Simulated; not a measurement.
# Photoemission of Si(111) with OH on 25 % of the top atoms and H on the rest, oxygen in 3 back bonds

Aim: core-level components, unfolded bands and work function of Si(111) with OH on 25 % of the top atoms and H on the rest, oxygen in 3 back bonds.

Program: an electronic-structure code. Level of theory: DFT, PBE, plane-wave PAW, scalar-relativistic; PAW set soft_1, in the first sound run; inputs show where later runs differ. Results are calculated unless marked as measured.

### 1. The structure

The cell holds 36 atoms: 8 H, 4 O and 24 Si. Its edges and angles: a = 7.679 Å, b = 7.679 Å, c = 25.534 Å, α = 90.0°, β = 90.0°, γ = 60.0°. It derives from Si. How the cell was made: terminated face; group: OH; share of top atoms: 0.25; rest: H; oxygen in back bonds: 3; lower face: H. Regions: ad, 8 atoms (4 O and 4 H); L1, 4 atoms (4 Si); L2, 4 atoms (4 Si); L3, 4 atoms (4 Si); mid, 4 atoms (4 Si); rest, 12 atoms (8 Si and 4 H). Vacuum lies along c.

### 2. Relaxing the atoms

The cut or typed positions aren't at rest, and spectra shift with geometry, so the relaxation comes first. 12 atoms are held to stand for the bulk. A dipole correction cancels the field between unlike faces.

input.yaml reads:

```yaml
crystal:
  lattice:
    - [7.6791796437, 0.0, 0.0]
    - [3.8395898218, 6.6503646517, 0.0]
    - [0.0, 0.0, 25.5337769138]
  atoms:
    - { symbol: H, position: [0.114595574, 0.0, 0.725853327] }
    - { symbol: O, position: [0.0, 0.0, 0.710187802] }
    - { symbol: H, position: [0.5, 0.0, 0.661233039] }
    - { symbol: H, position: [0.0, 0.5, 0.661233039] }
    - { symbol: H, position: [0.5, 0.5, 0.661233039] }
    - { symbol: Si, position: [0.0, 0.0, 0.642826048] }
    - { symbol: O, position: [0.897870705, 0.20425859, 0.631395053] }
    - { symbol: O, position: [0.897870705, 0.897870705, 0.631395053] }
    - { symbol: O, position: [0.20425859, 0.897870705, 0.631395053] }
    - { symbol: Si, position: [0.5, 0.0, 0.607578619] }
    - { symbol: Si, position: [0.0, 0.5, 0.607578619] }
    - { symbol: Si, position: [0.5, 0.5, 0.607578619] }
    - { symbol: Si, position: [0.833333333, 0.333333333, 0.576883865] }
    - { symbol: Si, position: [0.333333333, 0.333333333, 0.576883865] }
    - { symbol: Si, position: [0.833333333, 0.833333333, 0.576883865] }
    - { symbol: Si, position: [0.333333333, 0.833333333, 0.576883865] }
    - { symbol: Si, position: [0.833333333, 0.333333333, 0.484799605] }
    - { symbol: Si, position: [0.333333333, 0.333333333, 0.484799605] }
    - { symbol: Si, position: [0.833333333, 0.833333333, 0.484799605] }
    - { symbol: Si, position: [0.333333333, 0.833333333, 0.484799605] }
    - { symbol: Si, position: [0.166666667, 0.166666667, 0.454104851] }
    - { symbol: Si, position: [0.666666667, 0.166666667, 0.454104851] }
    - { symbol: Si, position: [0.166666667, 0.666666667, 0.454104851] }
    - { symbol: Si, position: [0.666666667, 0.666666667, 0.454104851] }
    - { symbol: Si, position: [0.166666667, 0.166666667, 0.36202059] }
    - { symbol: Si, position: [0.666666667, 0.166666667, 0.36202059] }
    - { symbol: Si, position: [0.166666667, 0.666666667, 0.36202059] }
    - { symbol: Si, position: [0.666666667, 0.666666667, 0.36202059] }
    - { symbol: Si, position: [0.0, 0.0, 0.331325837] }
    - { symbol: Si, position: [0.5, 0.0, 0.331325837] }
    - { symbol: Si, position: [0.0, 0.5, 0.331325837] }
    - { symbol: Si, position: [0.5, 0.5, 0.331325837] }
    - { symbol: H, position: [0.0, 0.0, 0.274146673] }
    - { symbol: H, position: [0.5, 0.0, 0.274146673] }
    - { symbol: H, position: [0.0, 0.5, 0.274146673] }
    - { symbol: H, position: [0.5, 0.5, 0.274146673] }
kpoints:
  mp_grid: { grid: [3, 3, 1] }
scf:
  occupations: { method: fermi_dirac, width: 0.02 }
  n_extra_bands: 25
hamiltonian:
  xc: pbe
  pseudopotentials: { kind: paw, paw: { folder: soft_1 } }
output:
  forces: true
  write_potential: true
  volumetric_format: []
efield:
  axis: 3
  dipole_correction: true
relax:
  f_tol: 0.03
  max_steps: 70
  constraints: [{ sites: [24, 25, 26, 27, 28, 29, 30, 31, 32, 33, 34, 35] }]
```

Run with:

```sh
> dft run input.yaml --threads 4 --pin off --max-ram 11264MiB --backend cpu --events-out ev --progress --plain --runs-dir out
```

Numbers of over 12 decimals in the logs are rounded to 6 here.

What it wrote:

```text
scf.n_extra_bands = 25 over 64 filled bands (N_el = 128.0): the run solves 89 bands
Engine: dft, x86_64-unknown-linux-gnu
Pseudopotentials: kind: paw
Pseudopotential: H, paw, valence charge 1, recommended cutoff 420 eV (normal), soft_1/H.paw
Pseudopotential: O, paw, valence charge 6, recommended cutoff 420 eV (normal), soft_1/O.paw
Pseudopotential: Si, paw, valence charge 4, recommended cutoff 420 eV (normal), soft_1/Si.paw
Functional definition: PBE
  parameter kappa = 0.804
  parameter beta = 0.066725
  exchange = pbe_x(kappa = kappa, mu = beta*pi^2/3)
  correlation = pbe_c(beta = beta)
Crystal: 36 atoms, lattice volume = 1303.993 Å³
Basis set: ecut = 420 eV, 25435 PW (Γ), exchange–correlation on 108×108×360 points (8 copies of the dense FFT grid, shifted against one another)
Bands: 89, of which v1, the nominal top of the filled ones, is band 64 counted from 1 (63 counted from 0)
Symmetry: 1 space group operations
Space group: P1 (ITA 1), of the structure as read, at distance tolerance 1.1e-4 Å
k-points: 5 of 9 (time reversal used)
Non-local potential: H, projectors of the file, l = 0: 2, l = 1: 1
Non-local potential: O, projectors of the file, l = 0: 2, l = 1: 2, l = 2: 1
Non-local potential: Si, projectors of the file, l = 0: 2, l = 1: 2, l = 2: 1
PAW form: soft (Blöchl's): semilocal exchange-correlation on the pseudo side does not see the compensation charge
PAW one-centre angular grid: H, 110 points (default); XC on 64 Gauss nodes
PAW one-centre angular grid: O, 110 points (default); XC on 64 Gauss nodes
PAW one-centre angular grid: Si, 110 points (default); XC on 64 Gauss nodes
Initial density: superposition of atomic densities (neutral atoms: chi_scale 0, normalization atom)
Initial wavefunctions: pseudopotential atomic-orbital guess
Functional: x = pbe(κ = 0.804, μ = 0.219515), c = pbe(β = 0.066725)
SCF iter   1: F=—  HF=-17665.271829 eV  |F-HF|=—  |Δ(HF+E_count)|=         —  Δρ=6.24e-2  dr2=4.82e1  ethr=3.10e-3  p=0.000 e·Å  D=1.34e-6 V/Å  ΔV_dip=-0.00 eV  dr2_dipole=6.77e-1  V_vac-E_F(+/−)=6.61/6.61 eV  ⟨swp⟩=7.0  Hψ=2526  notcnv=0  defer=25
efield: sawtooth ramp at fractional position 0.9500 (placed from the atoms, in the widest stretch of the axis that holds none; the zero of the levels goes with the place), width 0.1000; the density the first Hamiltonian is built on has a dipole p = 0.000 e·Å; the dipole correction subtracts the counter field D = 1.34e-6 V/Å, which shifts the + side's vacuum level by -0.00 eV against the − side's; the planar-averaged density in the ramp window peaks in size at 2.3e-6 e/Å³
preconditioner: auto → Resta (q_TF=auto, 1.853 Å⁻¹)  ε∞=2.5  [insulator: Δε(μ)=1.048 eV  Ē_g=9.111 eV  σ=0.020 eV  W_gap=1.00  n_scr=134 (ndim 8)  ℏωp=11.3 eV  f_vac=0.498  D(μ)=0.00/eV (n_scr^D=0)  ε∞_Penn≈2.5  vacuum switching on, ρ_ref=6.0e-3 e/Å³]
SCF iter   2: F=—  HF=-17652.726758 eV  |F-HF|=—  |Δ(HF+E_count)|=    1.25e1  Δρ=2.61e-2  dr2=8.75e0  ethr=3.10e-3  p=-0.662 e·Å  D=-9.19e-2 V/Å  ΔV_dip=2.35 eV  dr2_dipole=8.67e-1  V_vac-E_F(+/−)=7.35/5.01 eV  ⟨swp⟩=4.2  Hψ=1264  notcnv=0  defer=88
SCF iter   3: F=—  HF=-17651.445378 eV  |F-HF|=—  |Δ(HF+E_count)|=    1.28e0  Δρ=1.17e-2  dr2=4.03e0  ethr=3.10e-3  p=0.047 e·Å  D=6.52e-3 V/Å  ΔV_dip=-0.17 eV  dr2_dipole=1.11e0  V_vac-E_F(+/−)=5.38/5.55 eV  ⟨swp⟩=3.2  Hψ=919  notcnv=0  defer=85
SCF iter   4: F=—  HF=-17650.968852 eV  |F-HF|=—  |Δ(HF+E_count)|=   4.77e-1  Δρ=4.27e-3  dr2=1.96e0  ethr=3.10e-3  p=-0.670 e·Å  D=-9.30e-2 V/Å  ΔV_dip=2.37 eV  dr2_dipole=7.66e-1  V_vac-E_F(+/−)=6.13/3.76 eV  ⟨swp⟩=3.2  Hψ=590  notcnv=0  defer=88
SCF iter   5: F=—  HF=-17650.719566 eV  |F-HF|=—  |Δ(HF+E_count)|=   2.49e-1  Δρ=1.61e-3  dr2=5.73e-2  ethr=1.53e-3  p=-0.394 e·Å  D=-5.46e-2 V/Å  ΔV_dip=1.39 eV  dr2_dipole=7.57e-3  V_vac-E_F(+/−)=5.70/4.30 eV  ⟨swp⟩=3.4  Hψ=594  notcnv=0  defer=86
SCF iter   6: F=—  HF=-17650.726156 eV  |F-HF|=—  |Δ(HF+E_count)|=   6.59e-3  Δρ=7.03e-4  dr2=6.27e-3  ethr=4.47e-5  p=-0.369 e·Å  D=-5.12e-2 V/Å  ΔV_dip=1.31 eV  dr2_dipole=1.03e-4  V_vac-E_F(+/−)=5.54/4.23 eV  ⟨swp⟩=3.0  Hψ=621  notcnv=0  defer=86
SCF iter   7: F=—  HF=-17650.729515 eV  |F-HF|=—  |Δ(HF+E_count)|=   3.36e-3  Δρ=2.01e-4  dr2=6.91e-4  ethr=4.90e-6  p=-0.360 e·Å  D=-4.99e-2 V/Å  ΔV_dip=1.27 eV  dr2_dipole=2.70e-5  V_vac-E_F(+/−)=5.50/4.23 eV  ⟨swp⟩=2.0  Hψ=785  notcnv=0  defer=86
SCF iter   8: F=—  HF=-17650.729718 eV  |F-HF|=—  |Δ(HF+E_count)|=   2.03e-4  Δρ=6.45e-5  dr2=6.25e-5  ethr=5.40e-7  p=-0.363 e·Å  D=-5.04e-2 V/Å  ΔV_dip=1.29 eV  dr2_dipole=1.95e-6  V_vac-E_F(+/−)=5.50/4.21 eV  ⟨swp⟩=2.0  Hψ=664  notcnv=0  defer=86
SCF iter   9: F=-17650.729748 eV  HF=-17650.729749 eV  |F-HF|=1.42e-6  |Δ(HF+E_count)|=   3.09e-5  Δρ=2.41e-5  dr2=7.59e-6  ethr=1.76e-8  p=-0.363 e·Å  D=-5.03e-2 V/Å  ΔV_dip=1.28 eV  dr2_dipole=3.63e-8  V_vac-E_F(+/−)=5.50/4.21 eV  ⟨swp⟩=14.0  Hψ=4634  notcnv=0
SCF 1 converged in 9 iterations: F = -17650.729748 eV  dr2 = 7.59e-6
  greatest PAW one-centre occupation: 0.888 electrons in one spin orbital (limit 2), on the O atom at site 6 (counted from 0), in its partial waves of l = 0
relax step   1: F+E_penalty+E_count = -17650.72974779 eV  Δ(F+E_penalty+E_count) = +0.000e0 eV  max|allowed force component| = 1.496e1 eV/Å  Δτ_max = 0.0000 Å  (9 SCF iters, dr2 threshold 2.25e-5 eV, accepted)
Initial density: handed on by an earlier stage of this run
Initial wavefunctions: those handed on with the density
iter 1 solved again at ethr=8.64e-4 eV; its pass at ethr=3.10e-3 eV (dr2=1.11e0 eV) is discarded
SCF iter   1: F=—  HF=-17655.297056 eV  |F-HF|=—  |Δ(HF+E_count)|=         —  Δρ=1.03e-2  dr2=1.14e0  ethr=8.64e-4  p=-0.363 e·Å  D=-5.03e-2 V/Å  ΔV_dip=1.28 eV  dr2_dipole=8.55e-3  V_vac-E_F(+/−)=5.46/4.18 eV  ⟨swp⟩=1.8  Hψ=2028  notcnv=0  defer=76
efield: sawtooth ramp at fractional position 0.9500 (handed on by an earlier solve), width 0.1000; the density the first Hamiltonian is built on has a dipole p = -0.363 e·Å; the dipole correction subtracts the counter field D = -5.03e-2 V/Å, which shifts the + side's vacuum level by +1.28 eV against the − side's; the planar-averaged density in the ramp window peaks in size at 3.8e-6 e/Å³
preconditioner: auto → Resta (q_TF=auto, 1.853 Å⁻¹)  ε∞=3.0  [insulator: Δε(μ)=1.157 eV  Ē_g=8.036 eV  σ=0.020 eV  W_gap=1.00  n_scr=134 (ndim 8)  ℏωp=11.3 eV  f_vac=0.527  D(μ)=0.00/eV (n_scr^D=0)  ε∞_Penn≈3.0  vacuum switching on, ρ_ref=4.7e-3 e/Å³]
[...]
SCF iter   3: F=-17657.783358 eV  HF=-17657.783358 eV  |F-HF|=6.34e-9  |Δ(HF+E_count)|=   1.45e-8  Δρ=1.41e-6  dr2=1.72e-8  ethr=7.81e-11  p=0.047 e·Å  D=6.58e-3 V/Å  ΔV_dip=-0.17 eV  dr2_dipole=1.41e-9  V_vac-E_F(+/−)=4.02/4.19 eV  ⟨swp⟩=10.0  Hψ=2947  notcnv=0
SCF 21 converged in 3 iterations: F = -17657.783358 eV  dr2 = 1.72e-8
relax step  21: F+E_penalty+E_count = -17657.78335819 eV  Δ(F+E_penalty+E_count) = -2.405e-7 eV  max|allowed force component| = 1.703e-2 eV/Å  Δτ_max = 0.0000 Å  (3 SCF iters, accepted)
NSCF: frozen V_eff on 5 k-points
the band table was solved once a step of the walk had ended and its energy, with any forces and stress, was formed, with the checks that follow a solve (3089 applications of the Hamiltonian). They found nothing against the state; the energy, forces and stress were not computed again (output.eigenvalues in the input reference)
WARN: The output density's exchange-correlation potential varies sharply where the density is thin. Do not read a vacuum level from v_tot or v_xc, or from such a field of the output density. On a cell that repeats whose density bears no net charge and no dipole along the vacuum's axis use v_es (v_loc + v_h of the components); under efield.dipole_correction with no amplitude use v_es + v_field, which holds any externa [...]
SCF converged after 3 iterations
Free energy (F): -17657.783358 eV
Harris-Foulkes:  -17657.783358 eV  (|F-HF|=6.34e-9)
Internal energy: -17657.783358 eV  (E = F + TS)
E sigma→0 (E₀):  -17657.783358 eV
Fermi energy:    0.188356 eV
Dipole field:    D = 0.006600 V/Å  (p = 0.047559 e·Å, saw-weighted, corrected)
Work function:   Φ+ = 4.0218 eV   Φ− = 4.1903 eV
Levels:          The Fermi level and band energies are counted from a zero that moves with the ramp; work functions are not
--- Per-component energies (eV) ---
  E_band       = -815.354434
  E_kinetic    = 1778.345623
  E_local      = -43410.285845  (includes V_loc(G=0)·N_el)
  E_nonlocal   = 762.658907
  E_hartree    = 20940.465964
  E_xc         = -1713.857046
  E_vxc        = -1604.519297  (∫ρ·V_xc dr)
  E_paw        = -12937.463085  (= ΣΔE_a)
  E_vpaw       = -222.401813  (= ΣTr[D̂ρ^β])
  E_aug_tail   = -0.003852  (compensation charges beyond the density's cutoff)
  E_efield     = 0.000157  (sawtooth field / dipole correction)
  E_vefield    = -0.081591  (∫n·V_field dr)
  E_ewald      = 16922.355819
  E_smearing   = -0.000000  (= −TS)
  E_closure    = -0.000000  (closes the sum)
  Σ components = -17657.783358   (vs F -17657.783358, Δ=0.00e0)
--- Forces (eV/Å), atoms counted from 1 ---
  atom   1  H     -0.01590455     0.00225562    -0.01050172
  atom   2  O      0.01702580    -0.00004894     0.01504781
  atom   3  H     -0.00111112     0.00074612     0.00208164
  atom   4  H     -0.00033920    -0.00012866     0.00023802
  atom   5  H      0.00021143    -0.00061035     0.00047962
  atom   6  Si    -0.00335238    -0.00005418    -0.00383283
  atom   7  O      0.00467891    -0.00229885     0.00149675
  atom   8  O      0.00064068    -0.00076076    -0.00164879
  atom   9  O     -0.00503313    -0.00268112     0.00251888
  atom  10  Si     0.00112981    -0.00181234    -0.00251365
  atom  11  Si    -0.00043137     0.00067598    -0.00024896
  atom  12  Si    -0.00037390    -0.00010559    -0.00070492
  atom  13  Si    -0.00140654     0.00218629    -0.00420350
  atom  14  Si     0.00072432     0.00091142     0.00150068
  atom  15  Si    -0.00020771     0.00039845    -0.00181725
  atom  16  Si     0.00412270     0.00155227    -0.00023855
  atom  17  Si    -0.00029512     0.00070118     0.00041947
  atom  18  Si    -0.00039870     0.00002671    -0.00000112
  atom  19  Si     0.00054869    -0.00097979     0.00040545
  atom  20  Si     0.00018476     0.00043667     0.00029632
  atom  21  Si     0.00001750    -0.00000322    -0.00003593
  atom  22  Si     0.00033939     0.00035171     0.00047309
  atom  23  Si     0.00006416    -0.00004250    -0.00009452
  atom  24  Si    -0.00003417    -0.00053207     0.00002714
  atom  25  Si     0.03213482    -0.14360814    -0.17122272
  atom  26  Si     0.09650259     0.07079888    -0.16147293
  atom  27  Si    -0.15373474     0.04442540    -0.15849394
  atom  28  Si     0.02480334     0.02848585     0.17508959
  atom  29  Si     0.00116750     0.00225329     0.80697795
  atom  30  Si    -0.05463263     0.03735340     0.85425739
  atom  31  Si     0.06411229     0.02997100     0.86241498
  atom  32  Si    -0.01144379    -0.06986183     0.88801979
  atom  33  H     -0.00006696    -0.00106058    -0.77708017
  atom  34  H      0.03822701    -0.01804928    -0.77409331
  atom  35  H     -0.03900162    -0.02615718    -0.77329356
  atom  36  H      0.00100985     0.04519793    -0.77031540
  max |Σ_I F_I| component: 1.22e-4 eV/Å
--- Band table (eV; the first three rows and the last of 5) ---
  k-point 0: bands = [... 60 lower, -0.8828, -0.8631, -0.4143, -0.4087, 0.7742, 0.9674, 0.9827, 1.0633, ... 21 higher]
  k-point 1: bands = [... 60 lower, -1.3802, -1.3183, -1.1120, -0.7735, 1.0099, 1.3662, 1.6105, 1.7728, ... 21 higher]
  k-point 2: bands = [... 60 lower, -1.3910, -1.3114, -1.1100, -0.7770, 1.0183, 1.3693, 1.6200, 1.7934, ... 21 higher]
  k-point 4: bands = [... 60 lower, -1.6909, -1.3566, -1.3273, -1.1788, 1.6926, 1.8356, 2.0203, 2.2267, ... 21 higher]
--- Relaxed structure (21 steps of the walk, 20 accepted, 0 SCFs on fresh bases) ---
  F+E_penalty+E_count = -17657.78335819 eV   max|allowed force component| = 1.703e-2 eV/Å
  atoms:
    - { symbol: H, position: [0.110854, 0.000438353, 0.727422] }
    - { symbol: O, position: [-0.00170696, 0.00399826, 0.709337] }
    - { symbol: H, position: [0.456359, 0.00123722, 0.665008] }
    - { symbol: H, position: [0.00377605, 0.530035, 0.665331] }
    - { symbol: H, position: [0.538108, 0.459673, 0.665078] }
    - { symbol: Si, position: [0.00381918, -0.00236241, 0.645602] }
    - { symbol: O, position: [1.036165, 0.169383, 0.617497] }
    - { symbol: O, position: [0.793385, 1.027350, 0.623099] }
    - { symbol: O, position: [0.178153, 0.788984, 0.619898] }
    - { symbol: Si, position: [0.446890, 0.00211144, 0.606053] }
    - { symbol: Si, position: [0.00543915, 0.545801, 0.606637] }
    - { symbol: Si, position: [0.550896, 0.442915, 0.606378] }
    - { symbol: Si, position: [0.867001, 0.355112, 0.578134] }
    - { symbol: Si, position: [0.334213, 0.331138, 0.575728] }
    - { symbol: Si, position: [0.778412, 0.865113, 0.580334] }
    - { symbol: Si, position: [0.358996, 0.772952, 0.578443] }
    - { symbol: Si, position: [0.846057, 0.330325, 0.485843] }
    - { symbol: Si, position: [0.333393, 0.333001, 0.484074] }
    - { symbol: Si, position: [0.824400, 0.847486, 0.487241] }
    - { symbol: Si, position: [0.329537, 0.823227, 0.486148] }
    - { symbol: Si, position: [0.175151, 0.157451, 0.453956] }
    - { symbol: Si, position: [0.667165, 0.174968, 0.453993] }
    - { symbol: Si, position: [0.157293, 0.666957, 0.454011] }
    - { symbol: Si, position: [0.666947, 0.667909, 0.455947] }
    - { symbol: Si, position: [0.166666667, 0.166666667, 0.362021] }
    - { symbol: Si, position: [0.666667, 0.166666667, 0.362021] }
    - { symbol: Si, position: [0.166667, 0.666666667, 0.362021] }
    - { symbol: Si, position: [0.666667, 0.666666667, 0.362021] }
    - { symbol: Si, position: [0.0, 0.0, 0.331326] }
    - { symbol: Si, position: [0.500000, 0.0, 0.331326] }
    - { symbol: Si, position: [-2.7755575615628914e-17, 0.5, 0.331326] }
    - { symbol: Si, position: [0.500000, 0.5, 0.331326] }
    - { symbol: H, position: [0.0, 0.0, 0.274147] }
    - { symbol: H, position: [0.500000, 0.0, 0.274147] }
    - { symbol: H, position: [-2.7755575615628914e-17, 0.5, 0.274147] }
    - { symbol: H, position: [0.500000, 0.5, 0.274147] }
```

The job ended after 9 min (4 threads of Intel Xeon at 2.50GHz (Skylake/Cascade Lake), shared host; peak memory 2.5 GiB).

Relaxation path:

```csv
step,energy less that of the first step (eV),largest force component (eV/Å)
1,0.0000,14.9636
2,-4.1899,9.4275
3,-5.6568,4.3100
4,-5.9467,0.7341
5,-5.9567,0.7514
6,-5.9745,0.4807
7,-5.9960,0.2478
8,-6.0767,0.9158
9,-6.2170,1.3662
10,-6.4396,1.5206
11,-6.7072,0.9891
12,-6.9431,0.7224
13,-7.0331,0.2046
14,-7.0487,0.1076
15,-7.0514,0.0496
16,-7.0533,0.0247
17,-7.0532,0.1598
18,-7.0535,0.0339
19,-7.0536,0.0345
20,-7.0536,0.0169
21,-7.0536,0.0170
```

Relaxation step 17 was tried and not accepted.

The atoms that moved most (Å):

```csv
atom,dx,dy,dz,length
O7,0.928,-0.232,-0.355,1.020
O9,-0.619,-0.724,-0.294,0.997
O8,-0.305,0.861,-0.212,0.938
Si12,0.172,-0.380,-0.031,0.418
Si16,-0.035,-0.402,0.040,0.405
Si10,-0.400,0.014,-0.039,0.402
Si15,-0.300,0.211,0.088,0.377
Si11,0.218,0.305,-0.024,0.375
```

Numbers from this step:

* free energy: -17657.7834 eV
* Fermi energy: 0.1884 eV
* symmetry operations: 1
* gap on the k-mesh: 1.183 eV
* ionisation potential, upper face: 4.619 eV
* upper vacuum level less the lowest empty level (Kohn–Sham affinity): 3.436 eV
* ionisation potential, lower face: 4.787 eV

The relaxation ends 196 meV an atom lower, with a largest force component of 0.017 eV/Å on the free atoms.

(Continued in part 2 of 4.)

[Logs are printed without paths, hosts, clocks, repeated set-up lines and the standing remarks that a program may print on its own settings, such as how far it seeks lower states.]

[Hosts, paths, dates, database ids (printed as entryN), source tags and the programs' standing remarks are cut or masked in the printed files.]

[Maps of the electrostatic potential energy from the program leave out the sawtooth potential of an applied field or a dipole correction, so their vacuum need not be flat; work functions include it.]
